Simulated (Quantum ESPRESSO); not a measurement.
# Na2S: valence-band photoemission, part 3 of 10

What would valence photoemission of Na2S look like, and what sets its shape?

Quantum ESPRESSO 7.5; DFT, PBE, plane waves, ultrasoft GBRV pseudopotentials, scalar-relativistic.

So far. Step 2 (The base run: self-consistent run): At this level the gap is 2.48 eV on the k-mesh of the self-consistent run, which can miss the band edges.

The database entry behind the starting cell differs from later determinations by our own check (about 0.15 % long), so it need not match the best structure at ambient conditions.

**4. Projected DOS and spectra**

projwfc.x splits the states by atom and shell, which the spectra need, since each shell has its own cross section.

File projwfc.in:

```
&projwfc
  prefix = 'pes'
  outdir = './tmp'
  filpdos = 'pes'
  ngauss = 0
  degauss = 0.00735
  DeltaE = 0.05
  Emin = -25.05
  Emax = 14.95
/
```

Started as:

```bash
$ OMP_NUM_THREADS=1 mpirun -n 4 projwfc.x -nk 4 -in projwfc.in > projwfc.out
```

Log:

```text
[banner, memory and clock lines left out]
Program PROJWFC v.7.5 starts

          URL

     ./tmp/pes.save/

     IMPORTANT: XC functional enforced from input :
     Exchange-correlation= PBE
                           (   1   4   3   4   0   0   0)
     Any further DFT definition will be discarded
     Please, verify this is what you really want

     G-vector sticks info

     Gaussian broadening (read from input): ngauss,degauss=   0    0.007350

     Calling projwave ....

  Problem Sizes
  natomwfc =           14
  nbnd     =           22
  nkstot   =           47
  npwx     =         2085
  nkb      =           44

     Atomic states used for projection
     (read from pseudopotential files):

     state #   1: atom   1 (S  ), wfc  1 (l=0 m= 1)
     state #   2: atom   1 (S  ), wfc  2 (l=1 m= 1)
     state #   3: atom   1 (S  ), wfc  2 (l=1 m= 2)
     state #   4: atom   1 (S  ), wfc  2 (l=1 m= 3)
     state #   5: atom   2 (Na ), wfc  1 (l=0 m= 1)
     state #   6: atom   2 (Na ), wfc  2 (l=1 m= 1)
     state #   7: atom   2 (Na ), wfc  2 (l=1 m= 2)
     state #   8: atom   2 (Na ), wfc  2 (l=1 m= 3)
     state #   9: atom   2 (Na ), wfc  3 (l=0 m= 1)
     state #  10: atom   3 (Na ), wfc  1 (l=0 m= 1)
     state #  11: atom   3 (Na ), wfc  2 (l=1 m= 1)
     state #  12: atom   3 (Na ), wfc  2 (l=1 m= 2)
     state #  13: atom   3 (Na ), wfc  2 (l=1 m= 3)
     state #  14: atom   3 (Na ), wfc  3 (l=0 m= 1)

 k =   0.0000000000  0.0000000000  0.0000000000
==== e(   1) =   -48.44575 eV ====
     psi = 0.487*[#   5]+0.487*[#  10]+0.013*[#   9]+0.013*[#  14]
    |psi|^2 = 1.000
==== e(   2) =   -48.43418 eV ====
     psi = 0.489*[#   5]+0.489*[#  10]+0.011*[#   9]+0.011*[#  14]
    |psi|^2 = 1.000
==== e(   3) =   -20.39512 eV ====
     psi = 0.167*[#   6]+0.167*[#   7]+0.167*[#   8]+0.167*[#  11]+0.167*[#  12]
          +0.167*[#  13]
    |psi|^2 = 1.000
==== e(   4) =   -20.39512 eV ====
     psi = 0.167*[#   6]+0.167*[#   7]+0.167*[#   8]+0.167*[#  11]+0.167*[#  12]
          +0.167*[#  13]
    |psi|^2 = 1.000
==== e(   5) =   -20.39512 eV ====
     psi = 0.167*[#   6]+0.167*[#   7]+0.167*[#   8]+0.167*[#  11]+0.167*[#  12]
          +0.167*[#  13]
    |psi|^2 = 1.000
==== e(   6) =   -20.34214 eV ====
     psi = 0.167*[#   6]+0.167*[#   7]+0.167*[#   8]+0.167*[#  11]+0.167*[#  12]
          +0.167*[#  13]
    |psi|^2 = 1.000
==== e(   7) =   -20.34214 eV ====
     psi = 0.167*[#   6]+0.167*[#   7]+0.167*[#   8]+0.167*[#  11]+0.167*[#  12]
          +0.167*[#  13]
    |psi|^2 = 1.000
==== e(   8) =   -20.34214 eV ====
     psi = 0.167*[#   6]+0.167*[#   7]+0.167*[#   8]+0.167*[#  11]+0.167*[#  12]
          +0.167*[#  13]
    |psi|^2 = 1.000
==== e(   9) =    -8.26989 eV ====
     psi = 0.712*[#   1]+0.141*[#   9]+0.141*[#  14]+0.003*[#   5]+0.003*[#  10]

    |psi|^2 = 0.999
==== e(  10) =     1.86613 eV ====
     psi = 0.329*[#   2]+0.329*[#   3]+0.329*[#   4]
    |psi|^2 = 0.988
==== e(  11) =     1.86613 eV ====
     psi = 0.329*[#   2]+0.329*[#   3]+0.329*[#   4]
    |psi|^2 = 0.988
==== e(  12) =     1.86613 eV ====
     psi = 0.329*[#   2]+0.329*[#   3]+0.329*[#   4]
    |psi|^2 = 0.988
==== e(  13) =     4.34317 eV ====
     psi = 0.345*[#   9]+0.345*[#  14]+0.284*[#   1]+0.010*[#   5]+0.010*[#  10]

    |psi|^2 = 0.994
==== e(  14) =     9.58735 eV ====

    |psi|^2 = 0.000
==== e(  15) =     9.58735 eV ====

    |psi|^2 = 0.000
==== e(  16) =     9.58735 eV ====

    |psi|^2 = 0.000
[...]
psi = 0.001*[#   2]+0.001*[#   3]+0.001*[#   4]
[...]
psi = 0.001*[#   2]+0.001*[#   3]+0.001*[#   4]
[...]
psi = 0.001*[#   2]+0.001*[#   3]+0.001*[#   4]
[...]
psi = 0.476*[#   9]+0.476*[#  14]+0.011*[#   5]+0.011*[#  10]
[...]
k =   0.0707106781  0.0707106781 -0.0707106781
[...]
psi = 0.488*[#   5]+0.488*[#  10]+0.012*[#   9]+0.012*[#  14]
[...]
psi = 0.489*[#   5]+0.489*[#  10]+0.011*[#   9]+0.011*[#  14]
[...]
psi = 0.167*[#   6]+0.167*[#   7]+0.167*[#   8]+0.167*[#  11]+0.167*[#  12]
          +0.167*[#  13]
[...]
psi = 0.167*[#   6]+0.167*[#   7]+0.167*[#   8]+0.167*[#  11]+0.167*[#  12]
          +0.167*[#  13]
[...]
psi = 0.167*[#   6]+0.167*[#   7]+0.167*[#   8]+0.167*[#  11]+0.167*[#  12]
          +0.167*[#  13]
[...]
psi = 0.166*[#   6]+0.166*[#   7]+0.166*[#   8]+0.166*[#  11]+0.166*[#  12]
          +0.166*[#  13]
[...]
psi = 0.167*[#   6]+0.167*[#   7]+0.167*[#   8]+0.167*[#  11]+0.167*[#  12]
          +0.167*[#  13]
[...]
psi = 0.167*[#   6]+0.167*[#   7]+0.167*[#   8]+0.167*[#  11]+0.167*[#  12]
          +0.167*[#  13]
[...]
psi = 0.723*[#   1]+0.135*[#   9]+0.135*[#  14]+0.003*[#   5]+0.003*[#  10]

[...]
psi = 0.300*[#   2]+0.300*[#   3]+0.300*[#   4]+0.031*[#   9]+0.031*[#  14]
          +0.021*[#   1]+0.001*[#   5]+0.001*[#  10]
[...]
psi = 0.329*[#   2]+0.329*[#   3]+0.329*[#   4]
[...]
psi = 0.329*[#   2]+0.329*[#   3]+0.329*[#   4]
[...]
+0.028*[#   4]+0.008*[#   5]+0.008*[#  10]
[...]
+0.001*[#   3]+0.001*[#   4]
[...]
psi = 0.004*[#   9]+0.004*[#  14]+0.001*[#   1]
[...]
psi = 0.001*[#   2]+0.001*[#   3]+0.001*[#   4]
[...]
psi = 0.001*[#   2]+0.001*[#   3]+0.001*[#   4]
[...]
psi = 0.373*[#   9]+0.373*[#  14]+0.009*[#   5]+0.009*[#  10]
[...]
k =   0.1414213562  0.1414213562 -0.1414213562
[...]
psi = 0.490*[#   5]+0.490*[#  10]+0.009*[#   9]+0.009*[#  14]
[...]
psi = 0.490*[#   5]+0.490*[#  10]+0.010*[#   9]+0.010*[#  14]
[...]
+0.166*[#  13]
[...]
+0.167*[#  13]
[...]
+0.167*[#  13]
[...]
+0.166*[#  13]+0.001*[#   9]+0.001*[#  14]
[...]
+0.167*[#  13]
[...]
+0.037*[#   1]+0.003*[#   5]+0.003*[#  10]
[...]
psi = 0.328*[#   2]+0.328*[#   3]+0.328*[#   4]
[...]
psi = 0.328*[#   2]+0.328*[#   3]+0.328*[#   4]
[...]
+0.055*[#   4]+0.005*[#   5]+0.005*[#  10]
[...]
+0.006*[#   5]+0.006*[#  10]
[...]
k =  -0.2828427125 -0.4242640687  0.4242640687
[...]
psi = 0.499*[#   5]+0.499*[#  10]
[...]
psi = 0.498*[#   5]+0.498*[#  10]
[...]
psi = 0.001*[#   9]+0.001*[#  14]
[...]
k =  -0.2121320344 -0.3535533906  0.3535533906
[...]
psi = 0.498*[#   5]+0.498*[#  10]
[...]
+0.001*[#   5]+0.001*[#  10]
[...]
k =  -0.1414213562 -0.2828427125  0.2828427125
[...]
+0.003*[#   5]+0.003*[#  10]
[...]
+0.002*[#   5]+0.002*[#  10]
[...]
k =  -0.0707106781 -0.2121320344  0.2121320344
[...]
+0.006*[#   5]+0.006*[#  10]
[...]
+0.001*[#   5]+0.001*[#  10]
[...]
psi = 0.005*[#   9]+0.005*[#  14]
[...]
k =   0.0000000000 -0.1414213562  0.1414213562
[...]
+0.002*[#   3]+0.002*[#   4]
[...]
psi = 0.002*[#   1]
[...]
psi = 0.010*[#   9]+0.010*[#  14]
[...]
k =   0.2828427125 -0.0000000000  0.0000000000
[...]
psi = 0.002*[#   1]
[...]
psi = 0.498*[#   5]+0.498*[#  10]
[...]
+0.166*[#  13]+0.001*[#   1]+0.001*[#   9]+0.001*[#  14]
[...]
psi = 0.499*[#   5]+0.499*[#  10]
[...]
psi = 0.498*[#   5]+0.498*[#  10]
[...]
+0.001*[#   5]+0.001*[#  10]
[...]
psi = 0.003*[#   9]+0.003*[#  14]
[...]
+0.004*[#   5]+0.004*[#  10]
[...]
+0.006*[#   5]+0.006*[#  10]
[...]
psi = 0.008*[#   9]+0.008*[#  14]
[...]
psi = 0.002*[#   1]
[...]
+0.166*[#  13]+0.001*[#   9]+0.001*[#  14]+0.001*[#   1]
[...]
psi = 0.002*[#   1]
[...]
psi = 0.499*[#   5]+0.499*[#  10]
[...]
psi = 0.001*[#   1]
[...]
+0.166*[#  13]+0.002*[#   1]+0.001*[#   9]+0.001*[#  14]
[...]
+0.166*[#  13]+0.001*[#   2]+0.001*[#   3]+0.001*[#   4]
[...]
+0.166*[#  13]+0.001*[#   2]+0.001*[#   3]+0.001*[#   4]
[...]
+0.166*[#  13]+0.001*[#   2]+0.001*[#   3]+0.001*[#   4]
[...]
+0.166*[#  13]+0.001*[#   2]+0.001*[#   3]+0.001*[#   4]
[...]
+0.166*[#  13]+0.002*[#   1]
[...]
+0.166*[#  13]+0.001*[#   2]+0.001*[#   3]+0.001*[#   4]
[...]
+0.001*[#   5]+0.001*[#  10]
[...]
+0.166*[#  13]+0.002*[#   1]
[...]
+0.166*[#  13]+0.001*[#   2]+0.001*[#   3]+0.001*[#   4]
[...]
+0.166*[#  13]+0.001*[#   2]+0.001*[#   3]+0.001*[#   4]
[...]
psi = 0.993*[#   1]
[...]
+0.002*[#   5]+0.002*[#  10]
[...]
psi = 0.001*[#   1]
[...]
psi = 0.003*[#   1]
[...]
k =   0.2828427125  0.1414213562  0.0000000000
[...]
+0.005*[#   3]+0.005*[#   4]
[...]
psi = 0.009*[#   9]+0.009*[#  14]
[...]
k =   0.3535533906  0.2121320344 -0.0707106781
[...]
psi = 0.495*[#   5]+0.495*[#  10]+0.004*[#   9]+0.004*[#  14]
[...]
psi = 0.492*[#   5]+0.492*[#  10]+0.007*[#   9]+0.007*[#  14]
[...]
k =  -0.2828427125 -0.4242640687  0.5656854249
[...]
psi = 0.498*[#   5]+0.498*[#  10]
[...]
psi = 0.496*[#   5]+0.496*[#  10]+0.003*[#   9]+0.003*[#  14]
[...]
k =  -0.2121320344 -0.3535533906  0.4949747468
[...]
psi = 0.499*[#   5]+0.499*[#  10]
[...]
+0.166*[#  13]+0.001*[#   1]+0.001*[#   9]+0.001*[#  14]
[...]
k =   0.4242640687  0.1414213562 -0.0000000000
[...]
psi = 0.496*[#   5]+0.496*[#  10]+0.003*[#   9]+0.003*[#  14]
[...]
psi = 0.491*[#   5]+0.491*[#  10]+0.009*[#   9]+0.009*[#  14]
[...]
+0.166*[#  13]+0.002*[#   9]+0.002*[#  14]
[...]
+0.029*[#   1]+0.003*[#   5]+0.003*[#  10]
[...]
+0.007*[#   3]+0.007*[#   4]
[...]
psi = 0.001*[#   9]+0.001*[#  14]
[...]
psi = 0.002*[#   2]+0.002*[#   3]+0.002*[#   4]
[...]
k =  -0.2121320344 -0.4949747468  0.6363961031
[...]
psi = 0.494*[#   5]+0.494*[#  10]+0.005*[#   9]+0.005*[#  14]
[...]
+0.166*[#  13]+0.001*[#   9]+0.001*[#  14]
[...]
psi = 0.907*[#   1]+0.044*[#   9]+0.044*[#  14]
[...]
+0.014*[#   1]+0.002*[#   5]+0.002*[#  10]
[...]
psi = 0.324*[#   2]+0.324*[#   3]+0.324*[#   4]
[...]
+0.019*[#   4]+0.003*[#   5]+0.003*[#  10]
[...]
+0.011*[#   1]+0.002*[#   5]+0.002*[#  10]
[...]
psi = 0.001*[#   1]
[...]
k =  -0.1414213562 -0.4242640687  0.5656854249
[...]
psi = 0.497*[#   5]+0.497*[#  10]+0.002*[#   9]+0.002*[#  14]
[...]
+0.166*[#  13]+0.002*[#   1]
[...]
psi = 0.941*[#   1]+0.027*[#   9]+0.027*[#  14]
[...]
psi = 0.324*[#   2]+0.324*[#   3]+0.324*[#   4]
[...]
+0.028*[#   4]+0.002*[#   5]+0.002*[#  10]
[...]
+0.002*[#   1]+0.001*[#   5]+0.001*[#  10]
[...]
+0.002*[#   1]
[...]
psi = 0.001*[#   1]+0.001*[#   9]+0.001*[#  14]
[...]
k =  -0.0707106781 -0.3535533906  0.4949747468
[...]
psi = 0.499*[#   5]+0.499*[#  10]
[...]
psi = 0.497*[#   5]+0.497*[#  10]+0.002*[#   9]+0.002*[#  14]
[...]
psi = 0.166*[#   6]+0.166*[#   7]+0.166*[#   8]+0.166*[#  11]+0.166*[#  12]
          +0.166*[#  13]+0.001*[#   1]
[...]
psi = 0.166*[#   6]+0.166*[#   7]+0.166*[#   8]+0.166*[#  11]+0.166*[#  12]
          +0.166*[#  13]
[...]
==== e(   5) =   -20.37255 eV ====
     psi = 0.166*[#   6]+0.166*[#   7]+0.166*[#   8]+0.166*[#  11]+0.166*[#  12]
          +0.166*[#  13]
    |psi|^2 = 1.000
==== e(   6) =   -20.36917 eV ====
     psi = 0.166*[#   6]+0.166*[#   7]+0.166*[#   8]+0.166*[#  11]+0.166*[#  12]
          +0.166*[#  13]
    |psi|^2 = 1.000
==== e(   7) =   -20.34623 eV ====
     psi = 0.167*[#   6]+0.167*[#   7]+0.167*[#   8]+0.167*[#  11]+0.167*[#  12]
          +0.167*[#  13]
    |psi|^2 = 1.000
==== e(   8) =   -20.33491 eV ====
     psi = 0.167*[#   6]+0.167*[#   7]+0.167*[#   8]+0.167*[#  11]+0.167*[#  12]
          +0.167*[#  13]
    |psi|^2 = 1.000
==== e(   9) =    -7.98748 eV ====
     psi = 0.932*[#   1]+0.031*[#   9]+0.031*[#  14]
    |psi|^2 = 0.997
==== e(  10) =     0.58480 eV ====
     psi = 0.260*[#   2]+0.260*[#   3]+0.260*[#   4]+0.102*[#   9]+0.102*[#  14]
          +0.005*[#   1]
    |psi|^2 = 0.993
==== e(  11) =     1.07698 eV ====
     psi = 0.292*[#   2]+0.292*[#   3]+0.292*[#   4]+0.054*[#   9]+0.054*[#  14]
          +0.003*[#   1]
    |psi|^2 = 0.991
==== e(  12) =     1.58430 eV ====
     psi = 0.325*[#   2]+0.325*[#   3]+0.325*[#   4]
    |psi|^2 = 0.978
==== e(  13) =     7.11107 eV ===
```

Wall time 1 s (4 MPI ranks of Arm Neoverse V2, shared host).

Numbers from this step:

```
zero of energy                                 : valence-band maximum
gap from the DOS mesh                          : 2.477 eV
share of occupied states in no projected shell : 0.0043 of the occupied states in the window
```

The DOS has structure finer than the step of the table below, so its rows give means over 1 eV, whole bins alone (the curve runs from -24.1 to 11.9 eV). Peaks (eV: height): total -22.2: 50.9, -9.9: 8.07, -0.2: 6.87; S 3p -1.3: 3.98, -0.2: 6.71; S 3s -9.9: 7.28; Na 3s -1.3: 1.12, 5.0: 0.898, 6.4: 1.74, 7.3: 1.76; Na 3p* 7.3: 2.67, 8.3: 1.97, 9.5: 2.79, 10.9: 2.03.

* holds the states left over by the projection beside any projected weight of its own. DOS against E, zero at the valence-band maximum; means over each step; values in states/eV/cell:

| E (eV) | total | S 3p | S 3s | Na 3s | Na 3p* | Na 2p |
| --- | --- | --- | --- | --- | --- | --- |
| -23 | 0.0156 | 2.1e-5 | 8.5e-6 | 1.2e-5 | 0 | 0.0156 |
| -22 | 12.0 | 0.0111 | 0.00259 | 0.00795 | 0 | 12.0 |
| -21 | 0 | 0 | 0 | 0 | 0 | 0 |
| -20 | 0 | 0 | 0 | 0 | 0 | 0 |
| -19 | 0 | 0 | 0 | 0 | 0 | 0 |
| -18 | 0 | 0 | 0 | 0 | 0 | 0 |
| -17 | 0 | 0 | 0 | 0 | 0 | 0 |
| -16 | 0 | 0 | 0 | 0 | 0 | 0 |
| -15 | 0 | 0 | 0 | 0 | 0 | 0 |
| -14 | 0 | 0 | 0 | 0 | 0 | 0 |
| -13 | 0 | 0 | 0 | 0 | 0 | 0 |
| -12 | 0 | 0 | 0 | 0 | 0 | 0 |
| -11 | 0 | 0 | 0 | 0 | 0 | 0 |
| -10 | 2.00 | 2.3e-4 | 1.78 | 0.212 | 0.0100 | 0 |
| -9 | 9.6e-5 | 0 | 9.2e-5 | 3.0e-6 | 0 | 0 |
| -8 | 0 | 0 | 0 | 0 | 0 | 0 |
| -7 | 0 | 0 | 0 | 0 | 0 | 0 |
| -6 | 0 | 0 | 0 | 0 | 0 | 0 |
| -5 | 0 | 0 | 0 | 0 | 0 | 0 |
| -4 | 0 | 0 | 0 | 0 | 0 | 0 |
| -3 | 0 | 0 | 0 | 0 | 0 | 0 |
| -2 | 0.174 | 0.128 | 7.5e-4 | 0.0447 | 0.00110 | 0 |
| -1 | 2.92 | 2.40 | 0.0284 | 0.459 | 0.0346 | 0 |
| 0 | 2.91 | 2.82 | 0.00244 | 0.0282 | 0.0575 | 0 |
| 1 | 0 | 0 | 0 | 0 | 0 | 0 |
| 2 | 0.00120 | 0 | 3.4e-4 | 8.5e-4 | 7.8e-6 | 0 |
| 3 | 0.0981 | 0.0140 | 0.0215 | 0.0613 | 0.00130 | 0 |
| 4 | 0.644 | 0.0801 | 0.0537 | 0.250 | 0.260 | 0 |
| 5 | 1.24 | 0.120 | 0.0636 | 0.504 | 0.557 | 0 |
| 6 | 1.29 | 0.0835 | 0.0221 | 0.765 | 0.420 | 0 |
| 7 | 2.45 | 0.152 | 0.0119 | 1.05 | 1.23 | 0 |
| 8 | 2.15 | 0.0790 | 0.00347 | 0.250 | 1.82 | 0 |
| 9 | 1.38 | 0.0178 | 5.9e-4 | 0.0256 | 1.33 | 0 |
| 10 | 1.45 | 0.00968 | 7.7e-4 | 0.0186 | 1.42 | 0 |
| 11 | 1.73 | 0.00841 | 0.00197 | 0.0245 | 1.69 | 0 |

Simulated valence spectra by photon energy, shown to 13 eV, since a deeper line would dwarf them at some energies; the 100 % can be that line's tail at the edge; this run's widths, added to any smearing of the DOS itself: Gaussian 0.45 eV, Lorentzian 0.05 eV. The intensity by binding energy, zero at the valence-band maximum; values in % of the maximum within 13 eV:

| binding energy (eV) | 21.2 eV | 40.8 eV | 400 eV | 1486.7 eV | 5414.7 eV |
| --- | --- | --- | --- | --- | --- |
| -1.0 | 0.456 | 0.484 | 0.473 | 0.199 | 0.0676 |
| -0.5 | 2.20 | 2.23 | 2.22 | 0.921 | 0.298 |
| 0.0 | 55.8 | 55.6 | 55.7 | 23.0 | 7.31 |
| 0.5 | 84.4 | 84.9 | 84.6 | 35.3 | 11.5 |
| 1.0 | 42.9 | 45.6 | 44.2 | 19.4 | 7.25 |
| 1.5 | 33.0 | 35.7 | 34.1 | 15.1 | 5.73 |
| 2.0 | 1.75 | 1.91 | 1.82 | 0.800 | 0.300 |
| 2.5 | 0.345 | 0.398 | 0.376 | 0.165 | 0.0642 |
| 3.0 | 0.187 | 0.233 | 0.215 | 0.0957 | 0.0398 |
| 3.5 | 0.120 | 0.166 | 0.150 | 0.0680 | 0.0309 |
| 4.0 | 0.0843 | 0.133 | 0.116 | 0.0546 | 0.0274 |
| 4.5 | 0.0627 | 0.115 | 0.0975 | 0.0480 | 0.0268 |
| 5.0 | 0.0486 | 0.105 | 0.0875 | 0.0456 | 0.0282 |
| 5.5 | 0.0388 | 0.102 | 0.0831 | 0.0464 | 0.0315 |
| 6.0 | 0.0317 | 0.104 | 0.0833 | 0.0505 | 0.0373 |
| 6.5 | 0.0264 | 0.111 | 0.0885 | 0.0585 | 0.0466 |
| 7.0 | 0.0224 | 0.125 | 0.100 | 0.0730 | 0.0619 |
| 7.5 | 0.0192 | 0.151 | 0.123 | 0.0991 | 0.0886 |
| 8.0 | 0.0166 | 0.203 | 0.170 | 0.151 | 0.141 |
| 8.5 | 0.0146 | 0.328 | 0.284 | 0.276 | 0.266 |
| 9.0 | - | 0.824 | 0.742 | 0.783 | 0.774 |
| 9.5 | - | 22.7 | 21.0 | 23.3 | 23.3 |
| 10.0 | - | 86.6 | 80.0 | 88.5 | 88.5 |
| 10.5 | - | 4.46 | 4.07 | 4.45 | 4.43 |
| 11.0 | - | 0.527 | 0.457 | 0.459 | 0.447 |
| 11.5 | - | 0.290 | 0.235 | 0.209 | 0.198 |
| 12.0 | - | 0.216 | 0.164 | 0.126 | 0.114 |
| 12.5 | - | 0.188 | 0.134 | 0.0885 | 0.0750 |

Maxima picked by a test of local sharpness, so broad peaks and shoulders can be missing; peaks within 0.45 eV of a curve's cut are left out. Valence peaks, by row:

| photon energy (eV) | binding energy (eV) | height (% of the maximum within 13 eV) | main shell | its share (%) |
| --- | --- | --- | --- | --- |
| 21.2 | 1.266 | 49.03 | S 3p | 97.58 |
| 21.2 | 0.3161 | 100 | S 3p | 99.75 |
| 40.8 | 22.22 | 2346 | Na 2p | 99.97 |
| 40.8 | 9.866 | 97.68 | S 3s | 97.41 |
| 40.8 | 1.266 | 52.9 | S 3p | 89.47 |
| 40.8 | 0.3161 | 100 | S 3p | 98.68 |
| 400 | 22.22 | 1326 | Na 2p | 99.96 |
| 400 | 9.866 | 90.36 | S 3s | 98.67 |
| 400 | 1.266 | 50.83 | S 3p | 93.83 |
| 400 | 0.3161 | 100 | S 3p | 99.43 |
| 1487 | 22.22 | 310.9 | Na 2p | 99.89 |
| 1487 | 9.866 | 100 | S 3s | 99.03 |
| 1487 | 1.266 | 22.56 | S 3p | 87.18 |
| 1487 | 0.3161 | 41.49 | S 3p | 98.83 |
| 5415 | 22.22 | 66.73 | Na 2p | 99.65 |
| 5415 | 9.866 | 100 | S 3s | 99.28 |
| 5415 | 1.266 | 8.614 | S 3p | 71.7 |
| 5415 | 0.3161 | 13.29 | S 3p | 96.91 |

The intensity has structure finer than the step of the table below, so its rows give means over 1 eV, whole bins alone (the curve runs from -24.1 to 1.41 eV). Peaks (eV: height): S K-beta -0.4: 99.4; S L2,3 -9.9: 99.6.

Shapes are the site's partial DOS without matrix elements, which overweights lines from ligand s bands. Intensity against emission energy less the core level's binding energy, zero at the valence-band maximum; means over each step; values in % of the unpolarised maximum:

| emission energy less the core level's binding energy (eV) | S K-beta | S L2,3 |
| --- | --- | --- |
| -23 | 0.116 | 0.00911 |
| -22 | 0.249 | 0.0618 |
| -21 | 0.0659 | 0.00369 |
| -20 | 0.0515 | 0.00402 |
| -19 | 0.0527 | 0.00486 |
| -18 | 0.0571 | 0.00610 |
| -17 | 0.0634 | 0.00793 |
| -16 | 0.0714 | 0.0107 |
| -15 | 0.0814 | 0.0154 |
| -14 | 0.0938 | 0.0240 |
| -13 | 0.109 | 0.0425 |
| -12 | 0.130 | 0.0966 |
| -11 | 0.156 | 0.488 |
| -10 | 0.196 | 43.6 |
| -9 | 0.241 | 1.39 |
| -8 | 0.310 | 0.122 |
| -7 | 0.417 | 0.0494 |
| -6 | 0.592 | 0.0270 |
| -5 | 0.908 | 0.0172 |
| -4 | 1.58 | 0.0123 |
| -3 | 3.55 | 0.0106 |
| -2 | 17.6 | 0.0695 |
| -1 | 66.9 | 0.670 |
| 0 | 65.9 | 0.0819 |

Sums over each group's atoms; left-over states aren't shared out by site. Site centres, by row:

| group | element | shell | occupied states | centre of occupied part (eV) | centre up to the window's top (eV) |
| --- | --- | --- | --- | --- | --- |
| S1 | S | 3s | 1.812 | -9.757 | -8.42 |
| S1 | S | 3p | 5.355 | -0.6615 | 0.01063 |
| Na2 | Na | 3s | 0.7512 | -3.849 | 4.249 |
| Na2 | Na | 2p | 11.98 | -22.24 | -22.24 |

(Continued in part 4 of 10.)

[Logs are printed without paths, hosts, clocks, repeated set-up lines and the standing remarks that a program may print on its own settings, such as how far it seeks lower states.]

[Hosts, paths, dates, database ids (printed as entryN), source tags and the programs' standing remarks are cut or masked in the printed files.]

[Maps of the electrostatic potential energy from the unnamed code leave out the sawtooth potential of an applied field or a dipole correction, so their vacuum need not be flat; work functions include it.]

[Peak lists hold at most the 14 tallest peaks of each spectrum; further lines can be left out.]
